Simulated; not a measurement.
## CuAs3 (built on the sites of a database entry of Sb3Au): following an unstable mode

Aim: this structure of CuAs3 (built on the sites of a database entry of Sb3Au) is to be tested for unstable modes, and one is followed downhill.

Calculated with an electronic-structure code; DFT PBEsol, scalar-relativistic, plane waves, PAW.

Most raw output is cut from this account.

The structure was built from a prototype and need not be the compound's stable phase.

### Step 1. The structure

The structure is cubic, space group Im-3m (No. 229). The conventional cell has a = 5.179 Å, b = 5.179 Å, c = 5.179 Å, α = 90.00°, β = 90.00°, γ = 90.00°. Nearest to As lie 2 Cu at 2.59 Å and 4 As at 2.59 Å. Cu has 6 As at 2.59 Å nearest. Farther neighbours are not listed.

### Step 2. The dispersion

The cell comes from relaxations at this level that are not shown. Stability and thermal properties need the whole zone. Linear response on a 2×2×2 q mesh gives force constants as far as a supercell of that size would.

Contents of input.yaml:

```yaml
crystal:
  lattice:
    - [-2.5894909673, 2.5894909673, 2.5894909673]
    - [2.5894909673, -2.5894909673, 2.5894909673]
    - [2.5894909673, 2.5894909673, -2.5894909673]
  atoms:
    - { symbol: As, position: [0.0, 0.5, 0.5] }
    - { symbol: As, position: [0.5, 0.0, 0.5] }
    - { symbol: As, position: [0.5, 0.5, 0.0] }
    - { symbol: Cu, position: [0.0, 0.0, 0.0] }
kpoints:
  mp_grid: { grid: [10, 10, 10] }
hamiltonian:
  xc: pbesol
scf:
  occupations: { method: methfessel_paxton, width: 0.15 }
output:
  eigenvalues: true
phonons:
  method: dfpt
  qmesh: [2, 2, 2]
  temperatures: { t_max: 1000, t_step: 50 }
  qpath:
    path:
      - [[0.0, 0.0, 0.0], [0.5, -0.5, 0.5], [0.0, 0.0, 0.5], [0.0, 0.0, 0.0], [0.25, 0.25, 0.25], [0.5, -0.5, 0.5]]
      - [[0.25, 0.25, 0.25], [0.0, 0.0, 0.5]]
    npoints: 10
```

Launch:

```sh
> dft run input.yaml --threads 8 --pin off --max-ram 14336MiB --backend cpu --events-out ev --progress --plain --runs-dir out
```

It took 1.7 min on 8 threads of Arm Neoverse V2, shared host; peak memory 2.1 GiB.

Numbers from this step:

| Property | Result |
| --- | --- |
| volume per atom | 17.36 Å³ |
| gap on the k-mesh | 0 eV |
| sum-rule residual before enforcement | 1.94e-5 eV/Å² |
| lowest frequency on the path | -119.1 cm⁻¹ |
| point group | m-3m |
| highest frequency on the path or at a solved wavevector | 188.9 cm⁻¹ |
| highest optical mode at the zone centre (no LO-TO term) | 149.8 cm⁻¹ |
| lowest optical zone-centre mode | -51.01 cm⁻¹ |
| lowest mode on the q mesh (acoustic modes at Γ apart) | -119.1 cm⁻¹ |

Frequencies (cm⁻¹) solved at each irreducible wavevector; negative means imaginary. Frequencies by wavevector, by row:

| q in reciprocal lattice units | star | mode 1 | mode 2 | mode 3 | mode 4 | mode 10 | mode 11 | mode 12 |
| --- | --- | --- | --- | --- | --- | --- | --- | --- |
| 0 0 0 | 1 | -51 | -51 | -51 | 0 | 149.8 | 149.8 | 149.8 |
| 0 0 -0.5 | 6 | -119.1 | -44 | 62.4 | 80.3 | 174.9 | 178.1 | 182 |
| -0.5 -0.5 -0.5 | 1 | -23.3 | -23.3 | -23.3 | 44.1 | 159 | 159 | 159 |

Interpolated from a 2×2×2 q mesh, rough between the solved points. Phonon branches along the path, in cm⁻¹:

| point | branch 1 | branch 2 | branch 3 | branch 4 | branch 9 | branch 10 | branch 11 | branch 12 |
| --- | --- | --- | --- | --- | --- | --- | --- | --- |
| Γ | -51 | -51 | -51 | 0 | 92 | 150 | 150 | 150 |
| halfway | -89 | -89 | 44 | 52 | 149 | 149 | 174 | 189 |
| H | -23 | -23 | -23 | 44 | 87 | 159 | 159 | 159 |
| halfway | -80 | 19 | 54 | 62 | 137 | 148 | 150 | 151 |
| N | -119 | -44 | 62 | 80 | 155 | 175 | 178 | 182 |
| halfway | -92 | 46 | 48 | 76 | 135 | 146 | 147 | 152 |
| Γ | -51 | -51 | -51 | 0 | 92 | 150 | 150 | 150 |
| halfway | 55 | 55 | 82 | 88 | 140 | 142 | 149 | 149 |
| P | -12 | -12 | 104 | 129 | 147 | 175 | 175 | 175 |
| halfway | 30 | 30 | 75 | 107 | 131 | 144 | 147 | 147 |
| H | -23 | -23 | -23 | 44 | 87 | 159 | 159 | 159 |
| jump to P | -12 | -12 | 104 | 129 | 147 | 175 | 175 | 175 |
| halfway | -33 | 54 | 58 | 97 | 151 | 172 | 174 | 175 |
| N | -119 | -44 | 62 | 80 | 155 | 175 | 178 | 182 |

Symmetry leaves 3 wavevectors to solve. The lowest mode among them, the acoustic zeros apart, lies at q = (0, 0, -0.5) and is imaginary, 119.1i cm⁻¹, so the energy falls along it.

### Step 3. The mode frozen in, largest atomic shift 0 Å

The mode followed lies at Γ with frequency 51.0i cm⁻¹ and is 3-fold degenerate, one of the unstable modes though not the softest. At small amplitude the distorted cell has space group no. 119 by a symmetry search on the positions. The undistorted cell that holds it gives the zero of energy on the same k mesh.

input.yaml, the sections that differ from step 2:

```yaml
output:
  forces: true
  stress: true
  eigenvalues: true
# crystal, kpoints, hamiltonian, scf: as in step 2
# phonons: removed
```

The job ended after 1.1 s (8 threads; peak memory 0.49 GiB).

Numbers from this step:

| Quantity | Value |
| --- | --- |
| pressure | 0.004579 GPa |
| energy from the undistorted cell | 0 meV/atom |

The run ends at a pressure of 0.00 GPa.

### Step 4. The mode frozen in, largest atomic shift 0.04 Å

The atoms are moved along the unstable eigenvector, the largest shift by 0.04 Å, with the cell fixed.

input.yaml, the sections that differ from step 3:

```yaml
crystal:
  lattice:
    - [-2.5894909673, 2.5894909673, 2.5894909673]
    - [2.5894909673, -2.5894909673, 2.5894909673]
    - [2.5894909673, 2.5894909673, -2.5894909673]
  atoms:
    - { symbol: As, position: [0.0077235257, 0.5, 0.5077235257] }
    - { symbol: As, position: [0.5, 0.0, 0.5] }
    - { symbol: As, position: [0.4922764743, 0.5, -0.0077235257] }
    - { symbol: Cu, position: [0.0, 0.0, 0.0] }
# kpoints, hamiltonian, scf, output: as in step 3
```

The job ended after 3.2 s (8 threads; peak memory 0.53 GiB).

This step gave:

```
pressure                         : 0.2432 GPa
energy from the undistorted cell : -0.28 meV/atom
```

The energy, extrapolated to zero smearing, is -0.28 meV/atom against the undistorted cell.

The run ends at a pressure of 0.24 GPa, with forces up to 0.0063 eV/Å.

### Step 5. Energy along the mode, all amplitudes (two of the runs are shown above)

An imaginary frequency means negative curvature, so the energy should fall and then rise again as anharmonic terms take over.

This step gave:

```
depth at the lowest point sampled  : 0.28 meV/atom
largest atomic shift at that point : 0.04 Å
```

Table of energy from the parent by largest atomic shift:

| largest atomic shift (Å) | energy from the parent (meV/atom) |
| --- | --- |
| 0.0000 | 0 |
| 0.0400 | -0.28 |
| 0.0800 | 1.44 |
| 0.1400 | 22.5 |

Displacement at unit largest shift by atom:

| atom | x (Å) | y (Å) | z (Å) | size |
| --- | --- | --- | --- | --- |
| As1 | 0.00 | 1.00 | 0.00 | 1.00 |
| As2 | 0.00 | 0.00 | 0.00 | 0.00 |
| As3 | 0.00 | -1.00 | 0.00 | 1.00 |
| Cu4 | 0.00 | 0.00 | 0.00 | 0.00 |

The lowest of the steps tried is at 0.04 Å, 0.28 meV/atom below the parent; the bottom of the well need not coincide with a step.

### Step 6. Relaxing from the distorted cell

Starting from the lowest point found, all atoms and the cell are let go, so that strain and other modes of the same symmetry can join in.

input.yaml, as its differences from that of step 4:

```diff
@@ -20 +20,6 @@
   eigenvalues: true
+relax:
+  adjacent_minimum: "off"
+  f_tol: 0.002
+  max_steps: 120
+  cell: { stress_tol: 0.03 }
```

Run time: 21 s. Hardware: 8 threads; peak memory 0.6 GiB; 2.6 min of CPU time.

Relaxation path:

| step | energy less that of the first step (eV) | largest force component (eV/Å) | pressure (GPa) | volume (Å³) |
| --- | --- | --- | --- | --- |
| 1 | 0.0000 | 0.0063 | 0.24 | 69.45 |
| 2 | -0.0009 | 0.0305 | -0.02 | 69.65 |
| 3 | -0.0014 | 0.0423 | -0.01 | 69.69 |
| 4 | -0.0022 | 0.0247 | 0.00 | 69.84 |
| 5 | -0.0023 | 0.0002 | -0.01 | 69.90 |
| 6* | -0.0024 | 0.0003 | -0.01 | 69.90 |

Relaxation steps marked * repeat the geometry before them on a plane-wave basis chosen anew for their cell, so energy and pressure can jump there.

The run keeps the 8 symmetry operations that it works with, so distortions that break them were not tested.

| conventional cell, symmetrised | before | after | change |
| --- | --- | --- | --- |
| a (Å) | 5.179 | 5.170 | -0.2 % |
| b (Å) | 5.179 | 5.170 | -0.2 % |
| c (Å) | 5.179 | 5.230 | +1.0 % |
| volume (Å³/atom) | 17.36 | 17.48 | +0.6 % |

The atoms that moved most (Å, as changes of fractional coordinates times the final cell):

| atom | dx | dy | dz | length |
| --- | --- | --- | --- | --- |
| As1 | 0.000 | 0.027 | 0.000 | 0.027 |
| As3 | 0.000 | -0.027 | 0.000 | 0.027 |

The relaxed structure:

```xyz
4
Lattice="-2.5852 2.6148 2.5852 2.5852 -2.6148 2.5852 2.5852 2.6148 -2.5852" Properties=species:S:1:pos:R:3 pbc="T T T"
As    2.5852    0.0671    0.0000
As    0.0000    2.6148    0.0000
As    0.0000   -0.0671    2.5852
Cu    0.0000    0.0000    0.0000
```

Numbers from this step:

```yaml
pressure: -0.006872 GPa
volume_per_atom: 17.48 Å³
```

The distorted start has space group I-4m2; the relaxation ends in I-4m2.

### Step 7. The new phase in its own primitive cell

The relaxed structure is symmetrised, reduced to its primitive cell and relaxed tightly, as its phonons need.

input.yaml, the sections that differ from step 6:

```yaml
crystal:
  lattice:
    - [-2.5851639641, 2.5851639641, 2.6148448874]
    - [2.5851639641, -2.5851639641, 2.6148448874]
    - [2.5851639641, 2.5851639641, -2.6148448874]
  atoms:
    - { symbol: As, position: [0.5128258194, 0.0128258194, 0.5] }
    - { symbol: As, position: [0.5, 0.5, 0.0] }
    - { symbol: As, position: [0.9871741806, 0.4871741806, 0.5] }
    - { symbol: Cu, position: [0.0, 0.0, 0.0] }
relax:
  adjacent_minimum: "off"
  f_tol: 0.001
  max_steps: 60
  cell: { stress_tol: 0.01 }
# kpoints, hamiltonian, scf, output: as in step 6
```

The job ended after 11 s (8 threads; peak memory 0.59 GiB).

Little changed from the start: no atom moved by 0.005 Å and no cell edge by 0.1 %.

This step gave:

| Quantity | Value |
| --- | --- |
| pressure | 7.58e-4 GPa |
| volume per atom | 17.47 Å³ |

The largest force component left is 0.92 meV/Å and the pressure is 0.001 GPa, within the tolerances set. The cell now holds 17.47 Å³/atom.

### Step 8. Modes of the new phase

A relaxed structure may still be a saddle point, so its zone-centre modes are computed. No field response is asked, since the mesh shows no gap.

input.yaml, the sections that differ from step 7:

```yaml
crystal:
  lattice:
    - [-2.5851859607, 2.5851859607, 2.6145549288]
    - [2.5851859607, -2.5851859607, 2.6145549288]
    - [2.5851859607, 2.5851859607, -2.6145549288]
  atoms:
    - { symbol: As, position: [0.5128094591, 0.0128094591, 0.5] }
    - { symbol: As, position: [0.5, 0.5, 0.0] }
    - { symbol: As, position: [0.9871905409, 0.4871905409, 0.5] }
    - { symbol: Cu, position: [0.0, 0.0, 0.0] }
output:
  eigenvalues: true
phonons:
  method: dfpt
# kpoints, hamiltonian, scf: as in step 7
# relax: removed
```

Wall time 59 s (8 threads); peak memory 1.7 GiB.

This step gave:

```
sum-rule residual before enforcement                    : 0.001358 eV/Å²
point group                                             : -42m
highest optical mode at the zone centre (no LO-TO term) : 151.8 cm⁻¹
lowest optical zone-centre mode                         : 24.93 cm⁻¹
```

Patterns of degenerate modes are one choice out of their space. The modes at Γ (shares of kinetic energy by element, %):

| mode | frequency (cm⁻¹) | symmetry | As % | Cu % |
| --- | --- | --- | --- | --- |
| 1 | 0.0 | acoustic | 78 | 22 |
| 2 | 0.0 | acoustic | 78 | 22 |
| 3 | 0.0 | acoustic | 78 | 22 |
| 4 | 24.9 | E | 100 | 0 |
| 5 | 24.9 | E | 100 | 0 |
| 6 | 89.3 | B2 | 93 | 7 |
| 7 | 93.0 | E | 88 | 12 |
| 8 | 93.0 | E | 88 | 12 |
| 9 | 137.8 | B2 | 29 | 71 |
| 10 | 149.1 | A1 | 100 | 0 |
| 11 | 151.8 | E | 34 | 66 |
| 12 | 151.8 | E | 34 | 66 |

Displacements in mode 5 (24.9 cm⁻¹), the largest set to 1:
```
As1 -0.81 -0.01  0.00
As2  1.00  0.06  0.00
As3 -0.15 -0.05  0.00
Cu4 -0.04  0.00  0.00
```

Displacements in mode 12 (151.8 cm⁻¹), the largest set to 1:
```
As1 -0.08  0.00  0.00
As2 -0.12  0.00  0.00
As3 -0.65  0.00  0.00
Cu4  1.00  0.00  0.00
```

Before it was imposed, the acoustic sum rule was missed by 0.0014 eV/Å². Small misses are needed for a sound result but don't prove that mesh and cutoff are converged. The lowest optical mode is real, 24.9 cm⁻¹.

### Step 9. What came out

| Property | Result |
| --- | --- |
| unstable mode of the parent | q = (0, 0, 0), 51i cm⁻¹ |
| depth at the lowest point sampled | 0.28 meV/atom |
| largest atomic shift at that point | 0.04 Å |
| space group reached (within 0.01 Å) | I-4m2 |
| energy gained over the parent (first relaxation, on the mesh of the frozen mode) | 0.925 meV/atom |
| volume per atom, phase reached | 17.5 Å³ |
| lowest optical zone-centre mode, phase reached | 24.9 cm⁻¹ |
| highest optical mode at the zone centre (no LO-TO term), phase reached | 152 cm⁻¹ |

In words: Along this mode the structure falls into I-4m2, 0.925 meV/atom below the parent. At the parent's cell the well is 0.28 meV/atom deep on the steps tried, with its lowest point at a shift of 0.04 Å. Relaxing atoms and cell changes the gain by +0.65 meV/atom against the lowest step (energies at zero smearing). Most of the total comes from this relaxation. The new phase has no imaginary mode at the zone centre of its cell; other wavevectors were not checked. How so shallow a well moves with the k mesh was not tested. Of the 4 patterns followed to their end from this parent, this one ends 0.682 meV/atom above the lowest, Fmm2. Another end point lies within 1 meV/atom; how such a difference moves with mesh and cutoff was not tested. Each path keeps the symmetry of its pattern, so a lower phase may lie along a pattern not tried. The q mesh stands for a supercell only 9.0 Å across, so branches between the solved wavevectors are rough. With no gap, or one that is small against the smearing, the frequencies hang on the k mesh and the smearing, most of all near Kohn anomalies. The starting cell was built on a prototype and not taken from a measurement, so the phase need not exist.

[Logs are printed without paths, hosts, clocks, repeated set-up lines and the standing remarks that a program may print on its own settings, such as how far it seeks lower states.]

[Hosts, paths, dates, database ids (printed as entryN), source tags and the programs' standing remarks are cut or masked in the printed files.]
